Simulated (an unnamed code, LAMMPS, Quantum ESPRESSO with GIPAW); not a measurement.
# P6Ca3O18: from melt to NMR spectrum

Which local units give which NMR lines? A small periodic model is made and every site computed. The system is a phosphate glass of 27 atoms, P6Ca3O18.

**1. Making the glass**

A disordered network takes many picoseconds of dynamics to form, which is cheap only with a classical potential.

3 P2O5 and 3 CaO are placed at random in a cube, melted at 2200 K and cooled at 20 K/ps under a pair potential with partial charges, then annealed from 600 K and put through a short minimisation. The parameters are a working set for making starting structures, not a validated force field for this composition.

File glass.data:

```
glass

27 atoms
3 atom types

0 7.1920 xlo xhi
0 7.1920 ylo yhi
0 7.1920 zlo zhi

Masses

1 30.974 # P
2 40.078 # Ca
3 15.999 # O

Atoms # charge

1 1 3.0000 4.5447 3.3158 5.5710
2 1 3.0000 3.8355 6.2840 6.7048
3 1 3.0000 7.1660 3.2241 0.4595
4 1 3.0000 1.4488 2.4228 1.1138
5 1 3.0000 4.5745 4.4154 2.3523
6 1 3.0000 2.4980 4.4648 1.9373
7 2 1.2000 5.7145 0.8152 4.8971
8 2 1.2000 3.0501 3.4554 6.5454
9 2 1.2000 1.6657 1.5875 4.3536
10 3 -1.2000 0.3772 3.6915 5.0379
11 3 -1.2000 6.9879 2.5996 3.5825
12 3 -1.2000 1.0542 3.4214 2.6726
13 3 -1.2000 6.3827 5.9435 3.1440
14 3 -1.2000 4.7718 6.6274 1.8608
15 3 -1.2000 3.5133 0.6154 3.8798
16 3 -1.2000 1.1541 6.4066 1.4081
17 3 -1.2000 5.7909 5.4315 6.6432
18 3 -1.2000 1.5497 6.3416 3.2622
19 3 -1.2000 1.3302 0.4119 6.1505
20 3 -1.2000 3.3225 2.5927 0.9105
21 3 -1.2000 3.3441 2.9258 4.0659
22 3 -1.2000 1.3954 5.3827 6.5534
23 3 -1.2000 4.5548 5.2508 0.7729
24 3 -1.2000 7.0275 1.4726 0.9039
25 3 -1.2000 0.0722 2.0170 6.3364
26 3 -1.2000 4.9195 1.7463 6.7465
27 3 -1.2000 2.1211 5.1508 4.8020
```

File in.glass:

```
units metal
atom_style charge
boundary p p p
read_data glass.data
pair_style hybrid/overlay coul/dsf 0.25 8.0 pedone 5.5
pair_coeff * * coul/dsf
pair_coeff 1 1 pedone 0 1 1 20 # P-P
pair_coeff 1 2 pedone 0 1 1 20 # P-Ca
pair_coeff 1 3 pedone 0.831326 2.585833 1.80079 1 # P-O
pair_coeff 2 2 pedone 0 1 1 20 # Ca-Ca
pair_coeff 2 3 pedone 0.030211 2.241334 2.923245 5 # Ca-O
pair_coeff 3 3 pedone 0.042395 1.379316 3.618701 22 # O-O
neigh_modify every 1 delay 0 check yes one 4000
minimize 1e-6 1e-6 300 3000
reset_timestep 0
timestep 0.001
velocity all create 2200 140 mom yes rot yes
thermo_style custom step temp pe press vol density
thermo 5000
fix 1 all nvt temp 2200 2200 0.1
run 20000
unfix 1
timestep 0.002
thermo 3958
dump 1 all custom 9500 quench.dump id type xs ys zs
dump_modify 1 sort id
fix 2 all nvt temp 2200 300 0.1
run 47500
unfix 2
undump 1
thermo 2500
fix 3 all npt temp 600 300 0.1 iso 1.0 1.0 1.0
run 15000
unfix 3
fix 4 all box/relax iso 0.0
minimize 1e-10 1e-8 2000 20000
write_dump all custom final.dump id type xs ys zs modify sort id
```

The run is started by

```
$ lmp -in in.glass -log none -nocite
```

Numbers of over 12 decimals in the logs are rounded to 6 here.

What it wrote:

```text
LAMMPS
  orthogonal box = (0 0 0) to (7.192 7.192 7.192)
  27 atoms
   Step          Temp          E_pair         E_mol          TotEng         Press
         0   0             -235.85056      0             -235.85056      204583.71
        91   0             -520.11165      0             -520.11165      17607.702
Minimization stats:
  Stopping criterion = energy tolerance
  Energy initial, next-to-last, final =
     -235.850561425488  -520.111307774095   -520.11165112205
   Step          Temp          PotEng         Press          Volume        Density
         0   2200          -520.11165      38836.761      372.00522      2.6517363
      5000   1635.2012     -518.70308      65676.331      372.00522      2.6517363
     10000   2693.7902     -518.94871      88678.659      372.00522      2.6517363
     15000   2003.5018     -521.18522      41238.606      372.00522      2.6517363
     20000   1934.5568     -519.57728      43709.988      372.00522      2.6517363
   Step          Temp          PotEng         Press          Volume        Density
     20000   1934.5568     -519.57728      43709.988      372.00522      2.6517363
     23748   1982.8939     -519.79129      87545.646      372.00522      2.6517363
     27706   2325.0457     -521.16925      34223.692      372.00522      2.6517363
     31664   2009.4948     -521.67427      47021.559      372.00522      2.6517363
     35622   1660.3694     -519.74419      45434.765      372.00522      2.6517363
     39580   1486.7638     -522.43956      10013.992      372.00522      2.6517363
     43538   1092.9484     -522.75351      3329.575       372.00522      2.6517363
     47496   1061.808      -522.49344      22365.552      372.00522      2.6517363
     51454   947.46452     -523.35521      48827.538      372.00522      2.6517363
     55412   663.01316     -524.28817      27720.953      372.00522      2.6517363
     59370   577.3593      -525.0128      -2456.3412      372.00522      2.6517363
     63328   516.81363     -525.37381      22911.225      372.00522      2.6517363
     67286   239.19457     -525.9664      -11497.279      372.00522      2.6517363
     67500   269.58721     -526.12069      31222.959      372.00522      2.6517363
   Step          Temp          PotEng         Press          Volume        Density
     67500   269.58721     -526.12069      31222.959      372.00522      2.6517363
     70000   610.29493     -524.57569      1835.9844      383.66837      2.5711261
     72500   518.33697     -525.07455     -31377.044      386.28001      2.5537427
     75000   508.54001     -525.11384     -3000.6663      377.4587       2.6134243
     77500   382.63496     -525.63104      5600.7728      377.09466      2.6159473
     80000   307.88942     -525.90208      38757.445      370.4358       2.6629709
     82500   305.78691     -526.01512      11576.254      371.50727      2.6552906
WARNING: Energy due to 1 extra global DOFs will be included in minimizer energies
   Step          Temp          PotEng         Press          Volume        Density
     82500   305.78691     -526.01512      11576.254      371.50727      2.6552906
     82524   305.78691     -526.32514      3190.2739      372.86982      2.6455875
Minimization stats:
  Stopping criterion = energy tolerance
  Energy initial, next-to-last, final =
     -526.015119911723  -526.325142223924  -526.325142260054
```

**2. DFT relaxation**

Shieldings move by ppm for hundredths of an ångström, so the atoms must first be relaxed by DFT. Cell and atoms are free.

This step: DFT, PBEsol, plane waves, PAW, scalar-relativistic, relaxation; PAW set soft_1 (unnamed code).

File input.yaml:

```yaml
crystal:
  lattice:
    - [7.1975674966, 0.0, 0.0]
    - [0.0, 7.1975674966, 0.0]
    - [0.0, 0.0, 7.1975674966]
  atoms:
    - { symbol: P, position: [0.566851, 0.432855, 0.595086] }
    - { symbol: P, position: [0.647451, 0.858867, 0.105844] }
    - { symbol: P, position: [0.978709, 0.334305, 0.665901] }
    - { symbol: P, position: [0.002094, 0.359315, 0.094144] }
    - { symbol: P, position: [0.694765, 0.837731, 0.538608] }
    - { symbol: P, position: [0.114313, 0.734253, 0.606122] }
    - { symbol: Ca, position: [0.321144, 0.094162, 0.408912] }
    - { symbol: Ca, position: [0.46138, 0.344782, 0.083136] }
    - { symbol: Ca, position: [0.180566, 0.872768, 0.083264] }
    - { symbol: O, position: [0.067792, 0.52191, 0.602451] }
    - { symbol: O, position: [0.464463, 0.378146, 0.422554] }
    - { symbol: O, position: [0.142227, 0.216261, 0.159275] }
    - { symbol: O, position: [0.900848, 0.808051, 0.594144] }
    - { symbol: O, position: [0.588563, 0.994474, 0.618936] }
    - { symbol: O, position: [0.458504, 0.387358, 0.765145] }
    - { symbol: O, position: [0.213132, 0.795882, 0.431943] }
    - { symbol: O, position: [0.576128, 0.670681, 0.051694] }
    - { symbol: O, position: [0.21097, 0.778906, 0.783127] }
    - { symbol: O, position: [0.831753, 0.897188, 0.01608] }
    - { symbol: O, position: [0.084725, 0.549497, 0.110898] }
    - { symbol: O, position: [0.610029, 0.64395, 0.574774] }
    - { symbol: O, position: [0.81543, 0.338093, 0.183696] }
    - { symbol: O, position: [0.685498, 0.86038, 0.323888] }
    - { symbol: O, position: [0.983124, 0.337698, 0.878165] }
    - { symbol: O, position: [0.070512, 0.169936, 0.583189] }
    - { symbol: O, position: [0.770819, 0.359606, 0.614807] }
    - { symbol: O, position: [0.493392, 0.003312, 0.092836] }
  symmetry: { detect: false }
kpoints:
  mp_grid: { grid: [2, 2, 2] }
scf:
  occupations: { method: fermi_dirac, width: 0.05 }
hamiltonian:
  xc: pbesol
  pseudopotentials: { kind: paw, paw: { folder: soft_1 }, xc_functional: pbe }
output:
  forces: true
  stress: true
relax:
  f_tol: 0.04
  max_steps: 160
  escape_saddle: false
  cell: { stress_tol: 0.4, fix: [] }
```

The run is started by

```
$ dft run input.yaml --threads 4 --pin off --max-ram 14336MiB --backend cpu --events-out ev --progress --plain --runs-dir out
```

What it wrote:

```text
Engine: dft, aarch64-unknown-linux-gnu
Pseudopotentials: kind: paw
Pseudopotential: P, paw, valence charge 5, recommended cutoff 420 eV (normal), soft_1/P.paw
Pseudopotential: Ca, paw, valence charge 10, recommended cutoff 420 eV (normal), soft_1/Ca.paw
Pseudopotential: O, paw, valence charge 6, recommended cutoff 420 eV (normal), soft_1/O.paw
Functional definition: PBEsol
  exchange = pbesol_x
  correlation = pbesol_c
Crystal: 27 atoms, lattice volume = 372.870 Å³
Basis set: ecut = 420 eV, 7153 PW (Γ), exchange–correlation on 100×100×100 points (8 copies of the dense FFT grid, shifted against one another)
Bands: 111, of which v1, the nominal top of the filled ones, is band 84 counted from 1 (83 counted from 0)
Symmetry: 1 space group operations
k-points: 8
Non-local potential: P, projectors of the file, l = 0: 2, l = 1: 2, l = 2: 1
Non-local potential: Ca, projectors of the file, l = 0: 3, l = 1: 2, l = 2: 2
Non-local potential: O, projectors of the file, l = 0: 2, l = 1: 2, l = 2: 1
PAW form: soft (Blöchl's): semilocal exchange-correlation on the pseudo side does not see the compensation charge
PAW frozen core: P, regenerated for the run's functional, and the local potential with it (the file was generated under x = pbe(κ = 0.804, μ = 0.219515), c = pbe(β = 0.066725))
PAW frozen core: Ca, regenerated for the run's functional, and the local potential with it (the file was generated under x = pbe(κ = 0.804, μ = 0.219515), c = pbe(β = 0.066725))
PAW frozen core: O, regenerated for the run's functional, and the local potential with it (the file was generated under x = pbe(κ = 0.804, μ = 0.219515), c = pbe(β = 0.066725))
PAW one-centre angular grid: P, 110 points (default); XC on 64 Gauss nodes
PAW one-centre angular grid: Ca, 110 points (default); XC on 64 Gauss nodes
PAW one-centre angular grid: O, 110 points (default); XC on 64 Gauss nodes
Initial density: superposition of atomic densities (chi_scale 0.1, normalization cell, long waves kept (reshape's long-wave potential 0.60 eV rms))
Initial wavefunctions: pseudopotential atomic-orbital guess
Functional: x = pbesol(κ = 0.804, μ = 0.123457), c = pbesol(β = 0.046)
SCF iter   1: F=—  HF=-19957.524352 eV  |F-HF|=—  |Δ(HF+E_count)|=         —  Δρ=1.06e-1  dr2=1.13e2  ethr=3.10e-3  ⟨swp⟩=11.5  Hψ=5491  notcnv=0  defer=93
preconditioner: auto → LDOS  [metal: Δε(μ)=0.082 eV  Ē_g=12.339 eV  σ=0.050 eV  W_gap=0.38  n_scr=80 (ndim 8)  ℏωp=23.1 eV  f_vac=0.034  D(μ)=7.52/eV (n_scr^D=32)  β→1.0]
SCF iter   2: F=—  HF=-19948.037715 eV  |F-HF|=—  |Δ(HF+E_count)|=    9.49e0  Δρ=1.17e-1  dr2=4.32e1  ethr=3.10e-3  ⟨swp⟩=6.6  Hψ=2953  notcnv=0  defer=142
preconditioner: auto → Resta (q_TF=auto, 2.389 Å⁻¹)  ε∞=3.5  [insulator: Δε(μ)=2.773 eV  Ē_g=15.558 eV  σ=0.050 eV  W_gap=1.00  n_scr=80 (ndim 8)  ℏωp=24.5 eV  f_vac=0.142  D(μ)=0.00/eV (n_scr^D=0)  ε∞_Penn≈3.5  β→0.5]
SCF iter   3: F=—  HF=-19936.464714 eV  |F-HF|=—  |Δ(HF+E_count)|=    1.16e1  Δρ=3.05e-2  dr2=2.94e0  ethr=3.10e-3  ⟨swp⟩=5.2  Hψ=2713  notcnv=0  defer=164
SCF iter   4: F=—  HF=-19935.801736 eV  |F-HF|=—  |Δ(HF+E_count)|=   6.63e-1  Δρ=1.11e-2  dr2=7.23e-1  ethr=1.75e-3  ⟨swp⟩=3.5  Hψ=1639  notcnv=0  defer=167
SCF iter   5: F=—  HF=-19935.639533 eV  |F-HF|=—  |Δ(HF+E_count)|=   1.62e-1  Δρ=5.46e-3  dr2=1.41e-1  ethr=4.30e-4  ⟨swp⟩=6.9  Hψ=1606  notcnv=0  defer=165
SCF iter   6: F=—  HF=-19935.604487 eV  |F-HF|=—  |Δ(HF+E_count)|=   3.50e-2  Δρ=1.92e-3  dr2=2.11e-2  ethr=8.38e-5  ⟨swp⟩=4.9  Hψ=1673  notcnv=0  defer=167
SCF iter   7: F=—  HF=-19935.605097 eV  |F-HF|=—  |Δ(HF+E_count)|=   6.10e-4  Δρ=1.10e-3  dr2=3.54e-3  ethr=1.25e-5  ⟨swp⟩=3.9  Hψ=1549  notcnv=0  defer=167
SCF iter   8: F=—  HF=-19935.605044 eV  |F-HF|=—  |Δ(HF+E_count)|=   5.36e-5  Δρ=4.01e-4  dr2=5.60e-4  ethr=2.11e-6  ⟨swp⟩=3.0  Hψ=1411  notcnv=0  defer=167
[...]
SCF converged after 5 iterations
Free energy (F): -19939.162799 eV
Harris-Foulkes:  -19939.162799 eV  (|F-HF|=2.66e-9)
Internal energy: -19939.162799 eV  (E = F + TS)
E sigma→0 (E₀):  -19939.162799 eV
Fermi energy:    6.192321 eV
--- Per-component energies (eV) ---
  E_band       = -1045.905886
  E_kinetic    = 4292.214744
  E_local      = -11192.180571  (includes V_loc(G=0)·N_el)
  E_nonlocal   = 1399.997578
  E_hartree    = 4000.330393
  E_xc         = -2101.591747
  E_vxc        = -2493.581652  (∫ρ·V_xc dr)
  E_paw        = -8622.621012  (= ΣΔE_a)
  E_vpaw       = -1053.032539  (= ΣTr[D̂ρ^β])
  E_aug_tail   = 0.014070  (compensation charges beyond the density's cutoff)
  E_ewald      = -7716.594395
  E_core_change = 1.268143  (= ΣΔE_core)
  E_smearing   = -0.000000  (= −TS)
  E_closure    = 0.000000  (closes the sum)
  Σ components = -19939.162799   (vs F -19939.162799, Δ=0.00e0)
--- Forces (eV/Å), atoms counted from 1 ---
  atom   1  P     -0.00860273    -0.00159114    -0.01170503
  atom   2  P     -0.00444863     0.00335476     0.00838738
  atom   3  P      0.00163902    -0.00412831    -0.01798507
  atom   4  P      0.00593160    -0.00951093     0.01374802
  atom   5  P     -0.01894626     0.00715797     0.01292122
  atom   6  P      0.00298900     0.00006452     0.00107415
  atom   7  Ca     0.00783458    -0.00244381    -0.00029965
  atom   8  Ca    -0.00236565    -0.00077376     0.00092998
  atom   9  Ca     0.00062031    -0.00255757    -0.00771558
  atom  10  O     -0.00050849    -0.00289192     0.00437733
  atom  11  O      0.00136245     0.00077422     0.00020786
  atom  12  O     -0.00117895     0.00560079    -0.00620579
  atom  13  O      0.00266381    -0.00082719    -0.00203535
  atom  14  O      0.00333332    -0.00359098    -0.00609768
[...]
atom  23  O      0.00239101     0.00299163    -0.00183508
  atom  24  O      0.00167760    -0.00119458     0.00604513
  atom  25  O     -0.00153706     0.00367961     0.00672776
  atom  26  O      0.00435706    -0.00231059     0.00483865
  atom  27  O      0.00557317    -0.00703785    -0.00543818
  max |Σ_I F_I| component: 1.42e-5 eV/Å
--- Stress (GPa, compression-positive) ---
        0.034212       0.201002      -0.039132
        0.201002      -0.003344       0.140357
       -0.039132       0.140357       0.119273
  P = ⅓ Tr σ = 0.0500 GPa (0.500 kbar)
--- Relaxed structure (22 steps of the walk, 21 accepted, 1 SCFs on fresh bases) ---
  F+E_penalty+E_count = -19939.16279865 eV   max|allowed force component| = 1.895e-2 eV/Å   (the final SCF, on the basis selected at the relaxed cell)
  cell:  # Å, volume = 363.3531 Å³
    - [7.119579, 0.314298, -0.104672]
    - [0.314298, 7.021628, 0.221318]
    - [-0.104672, 0.221318, 7.291578]
  atoms:
    - { symbol: P, position: [0.583160, 0.412515, 0.621103] }
    - { symbol: P, position: [0.622717, 0.880140, 0.125929] }
    - { symbol: P, position: [0.993898, 0.347809, 0.659738] }
    - { symbol: P, position: [0.034010, 0.341556, 0.081876] }
    - { symbol: P, position: [0.675012, 0.819803, 0.534458] }
    - { symbol: P, position: [0.083514, 0.750492, 0.578608] }
    - { symbol: Ca, position: [0.306704, 0.122385, 0.383087] }
    - { symbol: Ca, position: [0.533802, 0.418539, 0.103207] }
    - { symbol: Ca, position: [0.126759, 0.807824, 0.058868] }
    - { symbol: O, position: [0.029001, 0.536112, 0.539367] }
    - { symbol: O, position: [0.476092, 0.396982, 0.443297] }
    - { symbol: O, position: [0.112534, 0.132661, 0.104713] }
    - { symbol: O, position: [0.877543, 0.861263, 0.605371] }
    - { symbol: O, position: [0.535357, 0.978006, 0.573348] }
    - { symbol: O, position: [0.507908, 0.351349, 0.800463] }
    - { symbol: O, position: [0.160979, 0.826824, 0.402063] }
    - { symbol: O, position: [0.468393, 0.754543, 0.071381] }
    - { symbol: O, position: [0.188645, 0.750175, 0.756502] }
    - { symbol: O, position: [0.801160, 0.863575, 0.021614] }
    - { symbol: O, position: [0.190164, 0.468459, 0.130350] }
    - { symbol: O, position: [0.638658, 0.628023, 0.645641] }
    - { symbol: O, position: [0.847370, 0.390976, 0.165046] }
    - { symbol: O, position: [0.694907, 0.766774, 0.332647] }
    - { symbol: O, position: [0.984591, 0.405359, 0.859880] }
    - { symbol: O, position: [0.129505, 0.185494, 0.622649] }
    - { symbol: O, position: [0.790492, 0.302980, 0.596122] }
    - { symbol: O, position: [0.542309, 0.079748, 0.171292] }
```

Wall time 2.1 min (4 threads of Arm Neoverse V1, shared host); peak memory 1.2 GiB; 8 min of CPU time.

The steps of the relaxation (22 of 23):

```
step  energy less that of the first step (eV)  largest force component (eV/Å)  pressure (GPa)  volume (Å³)
   1                                   0.0000                          2.8293            0.65       372.87
   2                                  -1.4738                          2.3304            1.06       365.03
   3                                  -2.0204                          1.3014            1.09       362.10
   4                                  -2.3881                          0.8643           -0.28       369.73
   5                                  -2.6143                          0.7323           -0.67       372.98
   6                                  -2.8613                          0.6311           -0.70       372.40
   7                                  -3.0847                          0.3359           -0.30       372.03
   8                                  -3.1727                          0.8285           -1.44       372.12
   9                                  -3.3045                          0.4975            0.73       368.36
  10                                  -3.3942                          0.2661           -0.21       367.60
  11                                  -3.4159                          0.3696           -0.53       364.82
  13                                  -3.4604                          0.3167           -0.34       363.87
  14                                  -3.4789                          0.2303           -0.08       363.84
  15                                  -3.5113                          0.1727            0.02       362.32
  16                                  -3.5219                          0.1863            0.12       363.80
  17                                  -3.5183                          0.1718            0.03       363.48
  18                                  -3.5381                          0.0601            0.03       363.36
  19                                  -3.5402                          0.0729           -0.07       363.55
  20                                  -3.5422                          0.0443            0.02       363.10
  21                                  -3.5419                          0.0467           -0.01       363.37
  22                                  -3.5421                          0.0181            0.00       363.35
 23*                                  -3.5587                          0.0189            0.05       363.35
```

Relaxation steps marked * repeat the geometry before them on a plane-wave basis chosen anew for their cell, so energy and pressure can jump there. Other such steps can lie between the rows shown. Relaxation step 17 was tried and not accepted.

```
     cell as run  before  after  change
           a (Å)   7.198  7.127  -1.0 %
           b (Å)   7.198  7.032  -2.3 %
           c (Å)   7.198  7.296  +1.4 %
           α (°)   90.00  86.50  -3.9 %
           β (°)   90.00  91.59  +1.8 %
           γ (°)   90.00  84.94  -5.6 %
volume (Å³/atom)   13.81  13.46  -2.6 %
```

The atoms that moved most (Å, as changes of fractional coordinates times the final cell):

```
atom      dx      dy      dz  length
 O17  -0.743   0.559   0.173   0.946
 O20   0.723  -0.532   0.113   0.905
 O27   0.364   0.569   0.584   0.893
 Ca8   0.537   0.545   0.155   0.781
 O12  -0.232  -0.608  -0.413   0.771
 O23   0.037  -0.652   0.042   0.655
 Ca9  -0.401  -0.478  -0.187   0.651
 O21   0.191  -0.087   0.510   0.552
```

Final coordinates:

```xyz
27
Lattice="7.1196 0.3143 -0.1047 0.3143 7.0216 0.2213 -0.1047 0.2213 7.2916" Properties=species:S:1:pos:R:3 pbc="T T T"
P     4.2165    3.2173    4.5591
P     4.6969    6.4036    1.0478
P     7.1164    2.9006    4.7835
P     0.3409    2.4271    0.6690
P     5.0075    6.0868    4.0078
P     0.7699    5.4240    4.3763
Ca    2.1820    1.0405    2.7883
Ca    3.9212    3.1294    0.7893
Ca    1.1502    5.7251    0.5948
O     0.3185    3.8929    4.0485
O     3.4679    3.0352    3.2704
O     0.8319    0.9900    0.7811
O     6.4551    6.4573    4.5129
O     4.0589    7.1623    4.3410
O     3.6427    2.8038    5.8612
O     1.3639    5.9452    3.0978
O     3.5644    5.4611    0.6384
O     1.4997    5.4942    5.6624
O     5.9731    6.3203    0.2649
O     1.4875    3.3780    1.0342
O     4.6768    4.7534    4.7799
O     6.1385    3.0481    1.2013
O     5.1536    5.6760    2.5225
O     7.0473    3.3460    6.2565
O     0.9151    1.4810    4.5676
O     5.6608    2.5078    4.3310
O     3.8681    0.7683    1.2099
```

(Continued in part 2 of 3.)

[Banner, clock, file and message-heading lines were taken out of the pw.x and gipaw.x logs.]

[Logs are printed without paths, hosts, clocks, repeated set-up lines and the standing remarks that a program may print on its own settings, such as how far it seeks lower states.]

[Hosts, paths, dates, database ids (printed as entryN), source tags and the programs' standing remarks are cut or masked in the printed files.]

[Where a shifted k mesh is named, it is that of the shielding runs; field gradients and relaxations by the unnamed code can have run on the unshifted mesh.]

[This study's Quantum ESPRESSO runs used a patched development version (8.0dev).]
